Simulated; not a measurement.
# Simulated STM of V monolayer on Al(100), started antiferromagnetic

What would an STM show on V monolayer on Al(100), started antiferromagnetic at several biases?

Program: an electronic-structure code. Level of theory: plane-wave DFT, PBE, built-in PAW, in the first sound run; inputs show where later runs differ. Results are calculated unless marked as measured.

## (1) The structure

The cell holds 10 atoms: 8 Al and 2 V. Cell: a = 4.050 Å, b = 4.050 Å, c = 25.100 Å, α = 90.0°, β = 90.0°, γ = 90.0°. Vacuum lies along c.

## (2) Relaxing the slab

The structure is relaxed first, because levels and dipoles at a surface follow the positions of the outer atoms.

The input, input.yaml:

```yaml
crystal:
  lattice:
    - [4.05, 0.0, 0.0]
    - [0.0, 4.05, 0.0]
    - [0.0, 0.0, 25.1]
  atoms:
    - { symbol: Al, position: [0.0, 0.0, 0.3386454183] }
    - { symbol: Al, position: [0.5, 0.5, 0.3386454183] }
    - { symbol: Al, position: [0.0, 0.5, 0.4193227092] }
    - { symbol: Al, position: [0.5, 0.0, 0.4193227092] }
    - { symbol: Al, position: [0.0, 0.0, 0.5] }
    - { symbol: Al, position: [0.5, 0.5, 0.5] }
    - { symbol: Al, position: [0.0, 0.5, 0.5806772908] }
    - { symbol: Al, position: [0.5, 0.0, 0.5806772908] }
    - { symbol: V, position: [0.0, 0.0, 0.6613545817], spin: 3.0 }
    - { symbol: V, position: [0.5, 0.5, 0.6613545817], spin: -3.0 }
magnetization:
  spin_polarized: true
kpoints:
  mp_grid: { grid: [7, 7, 1] }
hamiltonian:
  xc: pbe
scf:
  occupations: { method: fermi_dirac, width: 0.1 }
  convergence: { dr2_threshold: 1.0e-08 }
efield:
  axis: 3
  dipole_correction: true
  ramp_position: 0.97
  ramp_width: 0.06
relax:
  f_tol: 0.015
  max_steps: 90
  constraints: [{ sites: [0, 1, 2, 3] }]
output:
  write_potential: true
  write_density: true
  volumetric_format: npy
```

On the command line:

```bash
$ dft run input.yaml --threads 4 --pin off --max-ram 6144MiB --backend cpu --events-out ev --progress --plain --runs-dir out
```

Numbers of over 12 decimals in the logs are rounded to 6 here.

The log of the run:

```text
Engine: dft, aarch64-unknown-linux-gnu
Pseudopotentials: kind: paw
Pseudopotential: Al, paw, valence charge 3, recommended cutoff 420 eV (normal), Al.paw
Pseudopotential: V, paw, valence charge 13, recommended cutoff 420 eV (normal), V.paw
Functional definition: PBE
  parameter kappa = 0.804
  parameter beta = 0.066725
  exchange = pbe_x(kappa = kappa, mu = beta*pi^2/3)
  correlation = pbe_c(beta = beta)
Crystal: 10 atoms, lattice volume = 411.703 Å³
Basis set: ecut = 420 eV, 8099 PW (Γ), exchange–correlation on 60×60×360 points (8 copies of the dense FFT grid, shifted against one another)
Bands: 38, of which v1, the nominal top of the filled ones, is band 25 counted from 1 (24 counted from 0)
Symmetry: 8 space group operations
k-points: 10 of 49
Non-local potential: Al, projectors of the file, l = 0: 2, l = 1: 2, l = 2: 1
Non-local potential: V, projectors of the file, l = 0: 3, l = 1: 2, l = 2: 3, l = 3: 1
PAW form: soft (Blöchl's): semilocal exchange-correlation on the pseudo side does not see the compensation charge
PAW one-centre angular grid: Al, 110 points (default); XC on 64 Gauss nodes
PAW one-centre angular grid: V, 590 points (default); XC on 64 Gauss nodes
Initial density: superposition of atomic densities (neutral atoms: chi_scale 0, normalization atom)
Starting moments: Σ|m| = 6 μB on 2 of 10 sites
Initial wavefunctions: pseudopotential atomic-orbital guess
Functional: x = pbe(κ = 0.804, μ = 0.219515), c = pbe(β = 0.066725)
SCF iter   1: F=—  HF=-10121.841972 eV  |F-HF|=—  |Δ(HF+E_count)|=         —  Δρ=1.38e-2 (↑1.38e-2 ↓1.38e-2)  dr2=1.47e1  dr2_m=3.43e-1  M=0.001 μB ∫|m|=5.207 μB  β_m=0.30  ethr=3.10e-3  p=-0.000 e·Å  D=-1.21e-8 V/Å  ΔV_dip=0.00 eV  dr2_dipole=3.15e-1  V_vac-E_F(+/−)=6.68/6.68 eV  ⟨swp⟩=10.2  Hψ=4234  notcnv=0
Mixer restart at iter 1: flushing history
efield: sawtooth ramp at fractional position 0.9700 (set: `efield.ramp_position`, or a place that a band, a saddle search or an elastic batch's reference lends), width 0.0600; the density the first Hamiltonian is built on has a dipole p = -0.000 e·Å; the dipole correction subtracts the counter field D = -1.21e-8 V/Å, which shifts the + side's vacuum level by +0.00 eV against the − side's; the planar-averaged density in the ramp window peaks in size at 1.8e-6 e/Å³
preconditioner: auto → LDOS  [metal: Δε(μ)=0.086 eV  Ē_g=5.508 eV  σ=0.100 eV  W_gap=0.21  n_scr=50 (ndim 8)  ℏωp=10.7 eV  f_vac=0.482  D(μ)=8.52/eV (n_scr^D=50)]
spin=Collinear: LDOS preconditioning applied to the charge; magnetization (m = ρ↑ − ρ↓) channel mixes plain (no charge-response kernel on spin).
SCF iter   2: F=—  HF=-10121.359693 eV  |F-HF|=—  |Δ(HF+E_count)|=   4.82e-1  Δρ=1.04e-2 (↑1.04e-2 ↓1.04e-2)  dr2=7.09e0  dr2_m=2.26e-1  M=0.000 μB ∫|m|=5.165 μB  β_m=0.59  ethr=3.10e-3  p=-0.000 e·Å  D=-1.95e-4 V/Å  ΔV_dip=0.00 eV  dr2_dipole=1.22e-1  V_vac-E_F(+/−)=5.95/5.95 eV  ⟨swp⟩=2.4  Hψ=1263  notcnv=0  defer=2
density mixer auto → msr1: a metal under ldos (density of states about μ 1.54 of a free-electron gas's, 50 screened modes)
SCF iter   3: F=—  HF=-10121.102497 eV  |F-HF|=—  |Δ(HF+E_count)|=   2.57e-1  Δρ=3.01e-3 (↑3.01e-3 ↓3.00e-3)  dr2=1.29e-1  dr2_m=1.84e-2  M=0.002 μB ∫|m|=5.080 μB  β_m=0.74  ethr=3.10e-3  p=-0.001 e·Å  D=-4.97e-4 V/Å  ΔV_dip=0.01 eV  dr2_dipole=2.53e-2  V_vac-E_F(+/−)=4.36/4.35 eV  ⟨swp⟩=3.5  Hψ=1514  notcnv=0  defer=2
SCF iter   4: F=—  HF=-10121.131370 eV  |F-HF|=—  |Δ(HF+E_count)|=         —  Δρ=2.66e-3 (↑2.64e-3 ↓2.66e-3)  dr2=3.34e-2  dr2_m=2.42e-2  M=0.002 μB ∫|m|=4.876 μB  β_m=0.74  ethr=2.59e-4  p=-0.009 e·Å  D=-4.15e-3 V/Å  ΔV_dip=0.10 eV  dr2_dipole=1.04e-3  V_vac-E_F(+/−)=4.53/4.43 eV  ⟨swp⟩=2.2  Hψ=1403  notcnv=0  defer=2
SCF iter   5: F=—  HF=-10121.128296 eV  |F-HF|=—  |Δ(HF+E_count)|=   3.07e-3  Δρ=4.64e-4 (↑4.48e-4 ↓4.64e-4)  dr2=2.01e-3  dr2_m=2.53e-4  M=0.001 μB ∫|m|=4.930 μB  β_m=0.71  ethr=6.69e-5  p=-0.009 e·Å  D=-4.13e-3 V/Å  ΔV_dip=0.10 eV  dr2_dipole=2.86e-5  V_vac-E_F(+/−)=4.48/4.37 eV  ⟨swp⟩=2.4  Hψ=1239  notcnv=0  defer=2
SCF iter   6: F=—  HF=-10121.128237 eV  |F-HF|=—  |Δ(HF+E_count)|=   5.88e-5  Δρ=3.99e-4 (↑3.99e-4 ↓3.96e-4)  dr2=1.29e-3  dr2_m=5.25e-4  M=0.001 μB ∫|m|=4.895 μB  β_m=0.73  ethr=4.03e-6  p=-0.009 e·Å  D=-4.03e-3 V/Å  ΔV_dip=0.10 eV  dr2_dipole=5.19e-4  V_vac-E_F(+/−)=4.47/4.36 eV  ⟨swp⟩=2.8  Hψ=1293  notcnv=0
SCF iter   7: F=—  HF=-10121.128377 eV  |F-HF|=—  |Δ(HF+E_count)|=   1.40e-4  Δρ=2.61e-4 (↑2.58e-4 ↓2.61e-4)  dr2=5.63e-4  dr2_m=2.25e-4  M=0.000 μB ∫|m|=4.893 μB  β_m=0.86  ethr=2.58e-6  p=-0.010 e·Å  D=-4.27e-3 V/Å  ΔV_dip=0.11 eV  dr2_dipole=2.08e-4  V_vac-E_F(+/−)=4.47/4.36 eV  ⟨swp⟩=1.9  Hψ=828  notcnv=0
SCF iter   8: F=—  HF=-10121.128397 eV  |F-HF|=—  |Δ(HF+E_count)|=   2.01e-5  Δρ=1.56e-4 (↑1.56e-4 ↓1.50e-4)  dr2=1.81e-4  dr2_m=7.07e-5  M=0.000 μB ∫|m|=4.885 μB  β_m=0.74  ethr=1.13e-6  p=-0.010 e·Å  D=-4.49e-3 V/Å  ΔV_dip=0.11 eV  dr2_dipole=4.88e-5  V_vac-E_F(+/−)=4.48/4.37 eV  ⟨swp⟩=2.1  Hψ=973  notcnv=0
SCF iter   9: F=—  HF=-10121.128371 eV  |F-HF|=—  |Δ(HF+E_count)|=   2.63e-5  Δρ=4.70e-5 (↑4.67e-5 ↓4.70e-5)  dr2=1.62e-5  dr2_m=6.10e-6  M=0.000 μB ∫|m|=4.885 μB  β_m=0.73  ethr=3.62e-7  p=-0.011 e·Å  D=-4.66e-3 V/Å  ΔV_dip=0.12 eV  dr2_dipole=7.39e-7  V_vac-E_F(+/−)=4.48/4.37 eV  ⟨swp⟩=2.0  Hψ=947  notcnv=0
SCF iter  10: F=—  HF=-10121.128369 eV  |F-HF|=—  |Δ(HF+E_count)|=   2.61e-6  Δρ=1.27e-5 (↑1.27e-5 ↓1.20e-5)  dr2=5.48e-6  dr2_m=5.35e-7  M=0.000 μB ∫|m|=4.887 μB  β_m=0.86  ethr=3.24e-8  p=-0.011 e·Å  D=-4.72e-3 V/Å  ΔV_dip=0.12 eV  dr2_dipole=3.09e-6  V_vac-E_F(+/−)=4.49/4.37 eV  ⟨swp⟩=2.4  Hψ=1204  notcnv=0
SCF iter  11: F=—  HF=-10121.128368 eV  |F-HF|=—  |Δ(HF+E_count)|=   2.67e-7  Δρ=2.25e-6 (↑2.25e-6 ↓2.20e-6)  dr2=6.43e-7  dr2_m=9.58e-9  M=0.000 μB ∫|m|=4.886 μB  β_m=0.84  ethr=1.10e-8  p=-0.011 e·Å  D=-4.80e-3 V/Å  ΔV_dip=0.12 eV  dr2_dipole=4.55e-7  V_vac-E_F(+/−)=4.49/4.37 eV  ⟨swp⟩=1.9  Hψ=791  notcnv=0
SCF iter  12: F=—  HF=-10121.128368 eV  |F-HF|=—  |Δ(HF+E_count)|=   4.89e-8  Δρ=1.37e-6 (↑1.18e-6 ↓1.37e-6)  dr2=1.64e-7  dr2_m=8.63e-10  M=0.000 μB ∫|m|=4.886 μB  β_m=0.80  ethr=1.29e-9  p=-0.011 e·Å  D=-4.81e-3 V/Å  ΔV_dip=0.12 eV  dr2_dipole=9.92e-8  V_vac-E_F(+/−)=4.49/4.37 eV  ⟨swp⟩=2.1  Hψ=1039  notcnv=0
[...]
preconditioner: auto → LDOS  [metal: Δε(μ)=0.090 eV  Ē_g=5.086 eV  σ=0.100 eV  W_gap=0.22  n_scr=40 (ndim 8)  ℏωp=10.7 eV  f_vac=0.496  D(μ)=8.05/eV (n_scr^D=50)]
spin=Collinear: LDOS preconditioning applied to the charge; magnetization (m = ρ↑ − ρ↓) channel mixes plain (no charge-response kernel on spin).
SCF iter   2: F=—  HF=-10121.324738 eV  |F-HF|=—  |Δ(HF+E_count)|=   2.82e-4  Δρ=7.12e-4 (↑7.12e-4 ↓7.12e-4)  dr2=1.56e-3  dr2_m=1.80e-3  M=0.000 μB ∫|m|=4.528 μB  β_m=0.56  ethr=9.82e-6  p=-0.018 e·Å  D=-8.10e-3 V/Å  ΔV_dip=0.20 eV  dr2_dipole=1.06e-4  V_vac-E_F(+/−)=4.56/4.36 eV  ⟨swp⟩=1.5  Hψ=937  notcnv=0
density mixer auto → msr1: a metal under ldos (density of states about μ 1.61 of a free-electron gas's, 50 screened modes)
SCF iter   3: F=—  HF=-10121.325375 eV  |F-HF|=—  |Δ(HF+E_count)|=   6.37e-4  Δρ=1.28e-4 (↑1.27e-4 ↓1.28e-4)  dr2=3.09e-5  dr2_m=5.67e-5  M=0.000 μB ∫|m|=4.524 μB  β_m=0.65  ethr=3.13e-6  p=-0.018 e·Å  D=-8.13e-3 V/Å  ΔV_dip=0.20 eV  dr2_dipole=1.18e-5  V_vac-E_F(+/−)=4.56/4.36 eV  ⟨swp⟩=2.3  Hψ=1156  notcnv=0
SCF iter   4: F=—  HF=-10121.325411 eV  |F-HF|=—  |Δ(HF+E_count)|=   3.60e-5  Δρ=2.91e-5 (↑2.91e-5 ↓2.87e-5)  dr2=7.59e-6  dr2_m=2.09e-6  M=0.000 μB ∫|m|=4.522 μB  β_m=0.64  ethr=6.19e-8  p=-0.018 e·Å  D=-7.98e-3 V/Å  ΔV_dip=0.20 eV  dr2_dipole=2.72e-6  V_vac-E_F(+/−)=4.56/4.36 eV  ⟨swp⟩=2.7  Hψ=1356  notcnv=0
SCF iter   5: F=—  HF=-10121.325413 eV  |F-HF|=—  |Δ(HF+E_count)|=   2.11e-6  Δρ=1.27e-5 (↑1.25e-5 ↓1.27e-5)  dr2=4.74e-6  dr2_m=3.55e-7  M=0.000 μB ∫|m|=4.523 μB  β_m=0.62  ethr=1.52e-8  p=-0.018 e·Å  D=-7.94e-3 V/Å  ΔV_dip=0.20 eV  dr2_dipole=2.92e-6  V_vac-E_F(+/−)=4.56/4.36 eV  ⟨swp⟩=2.2  Hψ=1268  notcnv=0
SCF iter   6: F=—  HF=-10121.325413 eV  |F-HF|=—  |Δ(HF+E_count)|=   2.84e-7  Δρ=3.05e-6 (↑3.02e-6 ↓3.05e-6)  dr2=2.51e-7  dr2_m=1.73e-8  M=0.000 μB ∫|m|=4.522 μB  β_m=0.65  ethr=9.48e-9  p=-0.018 e·Å  D=-7.87e-3 V/Å  ΔV_dip=0.20 eV  dr2_dipole=2.28e-9  V_vac-E_F(+/−)=4.56/4.36 eV  ⟨swp⟩=2.2  Hψ=873  notcnv=0
SCF iter   7: F=—  HF=-10121.325413 eV  |F-HF|=—  |Δ(HF+E_count)|=   6.54e-8  Δρ=2.39e-6 (↑2.39e-6 ↓2.36e-6)  dr2=5.80e-8  dr2_m=1.82e-8  M=0.000 μB ∫|m|=4.522 μB  β_m=0.83  ethr=5.03e-10  p=-0.018 e·Å  D=-7.85e-3 V/Å  ΔV_dip=0.20 eV  dr2_dipole=3.63e-9  V_vac-E_F(+/−)=4.55/4.36 eV  ⟨swp⟩=2.4  Hψ=1173  notcnv=0
SCF iter   8: F=—  HF=-10121.325413 eV  |F-HF|=—  |Δ(HF+E_count)|=   2.18e-8  Δρ=6.25e-7 (↑5.65e-7 ↓6.25e-7)  dr2=4.61e-9  dr2_m=9.40e-10  M=0.000 μB ∫|m|=4.522 μB  β_m=0.91  ethr=1.16e-10  p=-0.018 e·Å  D=-7.83e-3 V/Å  ΔV_dip=0.20 eV  dr2_dipole=2.83e-10  V_vac-E_F(+/−)=4.55/4.36 eV  ⟨swp⟩=2.8  Hψ=1279  notcnv=0
SCF iter   9: F=-10121.325413 eV  HF=-10121.325413 eV  |F-HF|=4.66e-9  |Δ(HF+E_count)|=   4.77e-9  Δρ=3.22e-7 (↑2.12e-7 ↓3.22e-7)  dr2=3.71e-9  dr2_m=1.28e-10  M=0.000 μB ∫|m|=4.522 μB  ethr=9.22e-12  p=-0.018 e·Å  D=-7.82e-3 V/Å  ΔV_dip=0.20 eV  dr2_dipole=1.53e-9  V_vac-E_F(+/−)=4.55/4.36 eV  ⟨swp⟩=6.0  Hψ=4340  notcnv=0
SCF 4 converged in 9 iterations: F = -10121.325413 eV  dr2 = 3.71e-9
relax step   4: F+E_penalty+E_count = -10121.32541346 eV  Δ(F+E_penalty+E_count) = -1.254e-3 eV  max|allowed force component| = 4.600e-3 eV/Å  Δτ_max = 0.0140 Å  (9 SCF iters, accepted)
NSCF: frozen V_eff on 10 k-points
the band table was solved once a step of the walk had ended and its energy, with any forces and stress, was formed, with the checks that follow a solve (3630 applications of the Hamiltonian). They found nothing against the state; the energy, forces and stress were not computed again (output.eigenvalues in the input reference)
WARN: The output density's exchange-correlation potential varies sharply where the density is thin. Do not read a vacuum level from v_tot or v_xc, or from such a field of the output density. On a cell that repeats whose density bears no net charge and no dipole along the vacuum's axis use v_es (v_loc + v_h of the components); under efield.dipole_correction with no amplitude use v_es + v_field, which holds any externa [...]
SCF converged after 9 iterations
Magnetization: 0.0000 μB (25.0000 up, 25.0000 down)
Absolute magnetization: 4.5243 μB (∫|ρ↑−ρ↓|, with the PAW one-centre terms)
Spin contamination: 1.6305 ħ² per cell (⟨S²⟩ above its minimum at these occupations)
Per-site moments (μB) at R_I (Å): [(-0.025722, 1.181310), (0.025722, 1.181310), (-1.29629655310761e-9, 1.181310), (-1.2962964943027115e-9, 1.181310), (0.00225127, 1.181310), (-0.00225124, 1.181310), (-1.588218583119304e-7, 1.117801), (-1.588218584833724e-7, 1.117801), (1.830819, 1.117802), (-1.830813, 1.117801)]
Free energy (F): -10121.325413 eV
Harris-Foulkes:  -10121.325413 eV  (|F-HF|=4.66e-9)
Internal energy: -10121.062176 eV  (E = F + TS)
E sigma→0 (E₀):  -10121.193795 eV
Entropy (-TS):   -0.263238 eV (-26.324 meV/atom)
Fermi energy:    1.014657 eV
Dipole field:    D = -0.007785 V/Å  (p = -0.017712 e·Å, saw-weighted, corrected)
Work function:   Φ+ = 4.5534 eV   Φ− = 4.3580 eV
Levels:          The Fermi level and band energies are counted from a zero that moves with the ramp; work functions are not
--- Per-component energies (eV) ---
  E_band       = -769.707288
  E_kinetic    = 839.713505
  E_local      = -25082.942885  (includes V_loc(G=0)·N_el)
  E_nonlocal   = -0.455978
  E_hartree    = 12226.915646
  E_xc         = -569.510365
  E_vxc        = -549.815430  (∫ρ·V_xc dr)
  E_paw        = -5968.035550  (= ΣΔE_a)
  E_vpaw       = -430.674717  (= ΣTr[D̂ρ^β])
  E_aug_tail   = 0.000515  (compensation charges beyond the density's cutoff)
  E_efield     = 0.000069  (sawtooth field / dipole correction)
  E_vefield    = 0.627089  (∫n·V_field dr)
  E_ewald      = 8433.252868
  E_smearing   = -0.263238  (= −TS)
  E_closure    = -0.000000  (closes the sum)
  Σ components = -10121.325413   (vs F -10121.325413, Δ=0.00e0)
--- Forces (eV/Å), atoms counted from 1 ---
  atom   1  Al    -0.00000000     0.00000000    -0.14101779
  atom   2  Al     0.00000000     0.00000000    -0.14101789
  atom   3  Al     0.00000000     0.00000000     0.14382709
  atom   4  Al     0.00000000     0.00000000     0.14382709
  atom   5  Al    -0.00000000     0.00000000    -0.00459964
  atom   6  Al    -0.00000000     0.00000000    -0.00459704
  atom   7  Al     0.00000000     0.00000000    -0.00270866
  atom   8  Al     0.00000000     0.00000000    -0.00270866
  atom   9  V      0.00000000     0.00000000     0.00447843
  atom  10  V      0.00000000     0.00000000     0.00449798
  max |Σ_I F_I| component: 1.91e-5 eV/Å
--- Band table (eV; the first three rows and the last of 20) ---
  k-point 0 ↑: bands = [... 21 lower, 0.1692, 0.5743, 0.5743, 0.5857, 1.1788, 1.5001, 2.0542, 2.0542, ... 9 higher]
  k-point 1 ↑: bands = [... 21 lower, 0.2423, 0.7018, 0.7222, 0.9296, 1.5567, 2.0476, 2.0722, 2.3465, ... 9 higher]
  k-point 2 ↑: bands = [... 21 lower, 0.2460, 0.7253, 0.8750, 1.0580, 1.3652, 1.9603, 2.2081, 2.4178, ... 9 higher]
  k-point 9 ↓: bands = [... 21 lower, -0.2587, -0.1009, 0.2349, 0.6607, 0.7381, 0.8613, 1.0913, 1.4801, ... 9 higher]
--- Relaxed structure (4 steps of the walk, 4 accepted, 0 SCFs on fresh bases) ---
  F+E_penalty+E_count = -10121.32541346 eV   max|allowed force component| = 4.600e-3 eV/Å
  atoms:
    - { symbol: Al, position: [0.0, 0.0, 0.3386454183] }
    - { symbol: Al, position: [0.5, 0.5, 0.3386454183] }
    - { symbol: Al, position: [0.0, 0.5, 0.419323] }
    - { symbol: Al, position: [0.5, 0.0, 0.419323] }
    - { symbol: Al, position: [0, 0.0, 0.502710] }
    - { symbol: Al, position: [0.5, 0.5, 0.502710] }
    - { symbol: Al, position: [0, 0.5, 0.586854] }
    - { symbol: Al, position: [0.5, 0.0, 0.586854] }
    - { symbol: V, position: [0, 0.0, 0.658595] }
    - { symbol: V, position: [0.5, 0.5, 0.658595] }
```

The job ended after 47 s (4 threads of Arm Neoverse V1, shared host; peak memory 0.9 GiB; 3 min of CPU time).

Step by step:

| step | energy less that of the first step (eV) | largest force component (eV/Å) |
| --- | --- | --- |
| 1 | 0.0000 | 0.8595 |
| 2 | -0.1383 | 0.5157 |
| 3 | -0.1958 | 0.0764 |
| 4 | -0.1970 | 0.0046 |

Forces are held to the 8 operations that the run works with; a distortion that breaks them can't arise in this run.

The atoms that moved most (Å):

| atom | dx | dy | dz | length |
| --- | --- | --- | --- | --- |
| Al7 | 0.000 | 0.000 | 0.155 | 0.155 |
| Al8 | 0.000 | 0.000 | 0.155 | 0.155 |
| V10 | 0.000 | 0.000 | -0.069 | 0.069 |
| V9 | 0.000 | 0.000 | -0.069 | 0.069 |
| Al5 | 0.000 | 0.000 | 0.068 | 0.068 |
| Al6 | 0.000 | 0.000 | 0.068 | 0.068 |

This step gave:

```
energy at zero smearing        : -10121.1938 eV
work function, upper face      : 4.553 eV
work function, lower face      : 4.358 eV
dipole along the normal        : -0.01771 e·Å
step between the vacuum levels : 0.1954 eV
```

Site moment by atom:

```
atom  site moment (μB)
 Al1             -0.03
 Al2              0.03
 Al3              0.00
 Al4              0.00
 Al5              0.00
 Al6              0.00
 Al7              0.00
 Al8              0.00
  V9              1.83
 V10             -1.83
```

The relaxation took 4 steps and lowered the energy by 0.20 eV; the largest force on the free atoms ends at 0.0046 eV/Å.

The work function of the upper face is 4.55 eV.

(Continued in part 2 of 4.)

[Logs are printed without paths, hosts, clocks, repeated set-up lines and the standing remarks that a program may print on its own settings, such as how far it seeks lower states.]

[Hosts, paths, dates, database ids (printed as entryN), source tags and the programs' standing remarks are cut or masked in the printed files.]
